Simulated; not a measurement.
# Stretching the Pb chain started as a zigzag, part 2 of 2

Wanted: energy, moment and open channels of the Pb chain started as a zigzag from 12 % compression to 30 % stretch.

DFT PBE, plane waves, PAW; relaxation of a chain's period (the session's first sound run).

So far, conductance of the lead as this run defines it (G₀): step 4 (At a set period, period over the relaxed period 0.88 …) 2.50; step 8 (other starting moments, period over the relaxed period 0.96 …) 2.00; step 10 (other starting moments, period over the relaxed period 1 …) 2.00; step 12 (other starting moments, period over the relaxed period 1.04 …) 2.00; step 14 (other starting moments, period over the relaxed period 1.08 …) 2.00.

In doubt: warnings of the run leave room for a lower electronic state (step 3), so energies may not be the lowest and differences between runs may mislead.

### Step 15. At a strained period, period over the relaxed period 1.13, k-mesh 1×1×15

This step: DFT PBE, plane waves, PAW; relaxation at a fixed period.

The period is set to 1.13 times the relaxed one and the atoms relax within it: the two rows can move towards or away from each other, so bond angles take up part of the strain.

The cell differs from the one that the last finished run ended in (c 5.288 → 5.533 Å).

The input, input.yaml:

```yaml
crystal:
  lattice:
    - [9.0, 0.0, 0.0]
    - [0.0, 7.5, 0.0]
    - [0.0, 0.0, 5.5326975064]
  atoms:
    - { symbol: Pb, position: [0.412626798, 0.5, 0.0], spin: 0.5 }
    - { symbol: Pb, position: [0.587373202, 0.5, 0.5], spin: 0.5 }
magnetization:
  spin_polarized: true
kpoints:
  mp_grid: { grid: [1, 1, 15] }
scf:
  occupations: { method: fermi_dirac, width: 0.05 }
hamiltonian:
  xc: pbe
relax:
  max_steps: 40
```

Run with:

```sh
> dft run input.yaml --threads 4 --pin off --max-ram 8192MiB --backend cpu --events-out ev --progress --plain --runs-dir out
```

Elapsed: 9.1 s, on 4 threads of Arm Neoverse V1, shared host; peak memory 0.64 GiB; 34 s of CPU time.

The relaxation ends 42 meV an atom lower, with a largest force component of 3.6e-4 eV/Å.

### Step 16. The chain at a fixed length, period over the relaxed period 1.13, k-mesh 1×1×15

This step: DFT PBE, plane waves, PAW; channels and complex bands of a perfect chain.

The period is set to 1.13 times the relaxed one: the two rows can move towards or away from each other, so bond angles take up part of the strain.

input.yaml, the sections that differ from step 15:

```yaml
crystal:
  lattice:
    - [9.0, 0.0, 0.0]
    - [0.0, 7.5, 0.0]
    - [0.0, 0.0, 5.5326975064]
  atoms:
    - { symbol: Pb, position: [0.4277590855, 0.5, 0.0], spin: 0.5 }
    - { symbol: Pb, position: [0.5722409145, 0.5, 0.5], spin: 0.5 }
output:
  transmission:
    e_range: [-2, 2]
    de: 0.035
    kmesh: [1, 1]
    reduced_basis: true
    leads: [[0, 0]]
  stress: true
# magnetization, kpoints, scf, hamiltonian: as in step 15
# relax: removed
```

The job ended after 56 s (4 threads; peak memory 0.67 GiB; 3.3 min of CPU time).

At the computed energy nearest the Fermi level there are 2 spin-up and 2 spin-down channels, and the thermal average gives 2.00 G₀. The change of length costs 0.223 eV a cell and leaves no moment.

Between step 6 and this run (period over the relaxed period 1.13 and k-mesh 1×1×15) the value for the conductance of the lead as this run defines it moves from 2.93 G₀ to 2.00 G₀ (-32 %).

### Step 17. Strain along the wire, period over the relaxed period 1.2, k-mesh 1×1×14

This step: DFT PBE, plane waves, PAW; relaxation at a fixed period.

The period is set to 1.2 times the relaxed one and the atoms relax within it: the two rows can move towards or away from each other, so bond angles take up part of the strain.

The cell differs from the one that the last finished run ended in (c 5.533 → 5.875 Å).

input.yaml, the sections that differ from step 16:

```yaml
crystal:
  lattice:
    - [9.0, 0.0, 0.0]
    - [0.0, 7.5, 0.0]
    - [0.0, 0.0, 5.8754309802]
  atoms:
    - { symbol: Pb, position: [0.412626798, 0.5, 0.0], spin: 0.5 }
    - { symbol: Pb, position: [0.587373202, 0.5, 0.5], spin: 0.5 }
kpoints:
  mp_grid: { grid: [1, 1, 14] }
relax:
  max_steps: 40
# magnetization, scf, hamiltonian: as in step 16
# output: removed
```

Elapsed: 20 s, on 4 threads; peak memory 0.66 GiB; 74 s of CPU time.

The relaxation ends 96 meV an atom lower, with a largest force component of 5.6e-4 eV/Å.

### Step 18. The chain at a fixed length, period over the relaxed period 1.2, k-mesh 1×1×14

This step: DFT PBE, plane waves, PAW; channels and complex bands of a perfect chain.

The period is set to 1.2 times the relaxed one: the two rows can move towards or away from each other, so bond angles take up part of the strain.

input.yaml, the sections that differ from step 17:

```yaml
crystal:
  lattice:
    - [9.0, 0.0, 0.0]
    - [0.0, 7.5, 0.0]
    - [0.0, 0.0, 5.8754309802]
  atoms:
    - { symbol: Pb, position: [0.4660708779, 0.5, 0.0], spin: 0.5 }
    - { symbol: Pb, position: [0.5339291221, 0.5, 0.5], spin: 0.5 }
output:
  transmission:
    e_range: [-2, 2]
    de: 0.035
    kmesh: [1, 1]
    reduced_basis: true
    leads: [[0, 0]]
  stress: true
# magnetization, kpoints, scf, hamiltonian: as in step 17
# relax: removed
```

The job ended after 44 s (4 threads; peak memory 0.65 GiB; 2.6 min of CPU time).

At the computed energy nearest the Fermi level there are 3 spin-up and 3 spin-down channels, and the thermal average gives 3.00 G₀. The change of length costs 0.426 eV a cell and leaves no moment.

For the conductance of the lead as this run defines it, step 6 gave 2.93 G₀; this run, with period over the relaxed period 1.2 and k-mesh 1×1×14, gives 3.00 G₀ (+2 %).

### Step 19. Strain along the wire, period over the relaxed period 1.3, k-mesh 1×1×13

This step: DFT PBE, plane waves, PAW; relaxation at a fixed period.

The period is set to 1.3 times the relaxed one and the atoms relax within it: the two rows can move towards or away from each other, so bond angles take up part of the strain.

The cell differs from the one that the last finished run ended in (c 5.875 → 6.365 Å).

input.yaml, the sections that differ from step 18:

```yaml
crystal:
  lattice:
    - [9.0, 0.0, 0.0]
    - [0.0, 7.5, 0.0]
    - [0.0, 0.0, 6.3650502286]
  atoms:
    - { symbol: Pb, position: [0.412626798, 0.5, 0.0], spin: 0.5 }
    - { symbol: Pb, position: [0.587373202, 0.5, 0.5], spin: 0.5 }
kpoints:
  mp_grid: { grid: [1, 1, 13] }
relax:
  max_steps: 40
# magnetization, scf, hamiltonian: as in step 18
# output: removed
```

It took 17 s on 4 threads; peak memory 0.69 GiB; 65 s of CPU time.

The relaxation ends 212 meV an atom lower, with a largest force component of 5.8e-4 eV/Å.

### Step 20. The series together

Times are for 4 threads of Arm Neoverse V1, shared host. The runs compared:

```
no.  period over the relaxed period  k-mesh  free energy less the lowest (eV)  total moment (μB)  absolute moment (μB)   time  memory (GiB)
  1                            0.88  1×1×19                           0.04868            -0.6652                0.6780   25 s          0.58
  2                            0.92  1×1×18                           0.08697                  0                     0   14 s          0.59
  3                            0.96  1×1×18                           0.02170                  0                     0   11 s           0.6
  4                               1  1×1×17                                 0                  0                     0  4.7 s           0.6
  5                            1.04  1×1×16                           0.02345                  0                     0  8.8 s          0.62
  6                            1.08  1×1×16                           0.09160                  0                     0  9.3 s          0.63
  7                            1.13  1×1×15                            0.2241                  0                     0  9.1 s          0.64
  8                             1.2  1×1×14                            0.4244                  0                     0   20 s          0.66
  9                             1.3  1×1×13                            0.6985                  0                     0   17 s          0.69
```

### Step 21. The chain at a fixed length, period over the relaxed period 1.3, k-mesh 1×1×13

This step: DFT PBE, plane waves, PAW; channels and complex bands of a perfect chain.

The period is set to 1.3 times the relaxed one: the two rows can move towards or away from each other, so bond angles take up part of the strain.

input.yaml, the sections that differ from step 19:

```yaml
crystal:
  lattice:
    - [9.0, 0.0, 0.0]
    - [0.0, 7.5, 0.0]
    - [0.0, 0.0, 6.3650502286]
  atoms:
    - { symbol: Pb, position: [0.5000871088, 0.5, 0.0], spin: 0.5 }
    - { symbol: Pb, position: [0.4999128912, 0.5, 0.5], spin: 0.5 }
output:
  transmission:
    e_range: [-2, 2]
    de: 0.035
    kmesh: [1, 1]
    reduced_basis: true
    leads: [[0, 0]]
  stress: true
# magnetization, kpoints, scf, hamiltonian: as in step 19
# relax: removed
```

It took 40 s on 4 threads; peak memory 0.67 GiB.

At the computed energy nearest the Fermi level there are 3 spin-up and 3 spin-down channels, and the thermal average gives 3.00 G₀. The change of length costs 0.706 eV a cell and leaves no moment.

For the conductance of the lead as this run defines it, step 6 gave 2.93 G₀; this run, with period over the relaxed period 1.3 and k-mesh 1×1×13, gives 3.00 G₀ (+2 %).

### Step 22. Side by side

Times are for 4 threads of Arm Neoverse V1, shared host. The runs compared:

| no. | period over the relaxed period | conductance of the lead as this run defines it (G₀) | absolute moment (μB) | energy at zero smearing less the lowest (eV) | time | memory (GiB) |
| --- | --- | --- | --- | --- | --- | --- |
| 1 | 0.88 | 2.504 | 0.6780 | 0.05094 | 87 s | 0.75 |
| 2 | 0.92 | 2.932 | 0 | 0.08892 | 80 s | 0.7 |
| 3 | 0.96 | 2.000 | 0 | 0.02202 | 59 s | 0.68 |
| 4 | 1 | 2.000 | 0 | 0 | 82 s | 0.78 |
| 5 | 1.04 | 2.000 | 0 | 0.02137 | 67 s | 0.7 |
| 6 | 1.08 | 2.000 | 0 | 0.09103 | 70 s | 0.71 |
| 7 | 1.13 | 2.001 | 0 | 0.2229 | 56 s | 0.67 |
| 8 | 1.2 | 3.000 | 0 | 0.4258 | 44 s | 0.65 |
| 9 | 1.3 | 3.000 | 0 | 0.7057 | 40 s | 0.67 |

### Step 23. A varied input

This step: DFT PBE0, plane waves, PAW; channels and complex bands of a perfect chain; changed: scf.initial_density.chi_scale = 0.3, hamiltonian.xc = "pbe0".

The atoms of the run at the relaxed period are kept and the input is varied, to see whether the result depends on it.

input.yaml, the sections that differ from step 21:

```yaml
crystal:
  lattice:
    - [9.0, 0.0, 0.0]
    - [0.0, 7.5, 0.0]
    - [0.0, 0.0, 4.8961924835]
  atoms:
    - { symbol: Pb, position: [0.412626798, 0.5, 0.0], spin: 0.5 }
    - { symbol: Pb, position: [0.587373202, 0.5, 0.5], spin: 0.5 }
kpoints:
  mp_grid: { grid: [1, 1, 17] }
scf:
  occupations: { method: fermi_dirac, width: 0.05 }
  initial_density: { chi_scale: 0.3 }
hamiltonian:
  xc: pbe0
# magnetization, output: as in step 21
```

Wall time 0.02 s (4 threads); peak memory 0.07 GiB.

The program refused the input before any cycle.

The program's message: “Error: output.transmission: <on plane waves> with hamiltonian.xc: <hybrid> with hamiltonian.pseudopotentials.kind: paw|paw_fr|all_electron — under exact exchange what passes the junction is read from …”

### Step 24. Results

```json
{
  "relaxed cell length": "4.896 Å",
  "conductance at period × 0.88": "2.50 G₀",
  "conductance at period × 1.0": "2.00 G₀",
  "conductance at period × 1.13": "2.00 G₀",
  "conductance at period × 1.3": "3.00 G₀",
  "absolute moment at period × 0.88": "0.678 μB",
  "absolute moment at period × 1.0": "0 μB",
  "absolute moment at period × 1.3": "0 μB"
}
```

What this shows: The conductance goes from 2.50 G₀ at the shortest period to 3.00 G₀ at the longest, while the magnetic state changes too. At the relaxed period it forms two rows 1.57 Å apart, with 2.91 Å between atoms of unlike rows and 4.90 Å along a row: a zigzag. Transport is coherent and elastic here: the atoms are frozen, so scattering by vibrations plays no part. Spin-orbit coupling is left out, which matters for the bands of heavy atoms. No search over magnetic orders was made; another may lie lower.

[Logs are printed without paths, hosts, clocks, repeated set-up lines and the standing remarks that a program may print on its own settings, such as how far it seeks lower states.]

[Hosts, paths, dates, database ids (printed as entryN), source tags and the programs' standing remarks are cut or masked in the printed files.]
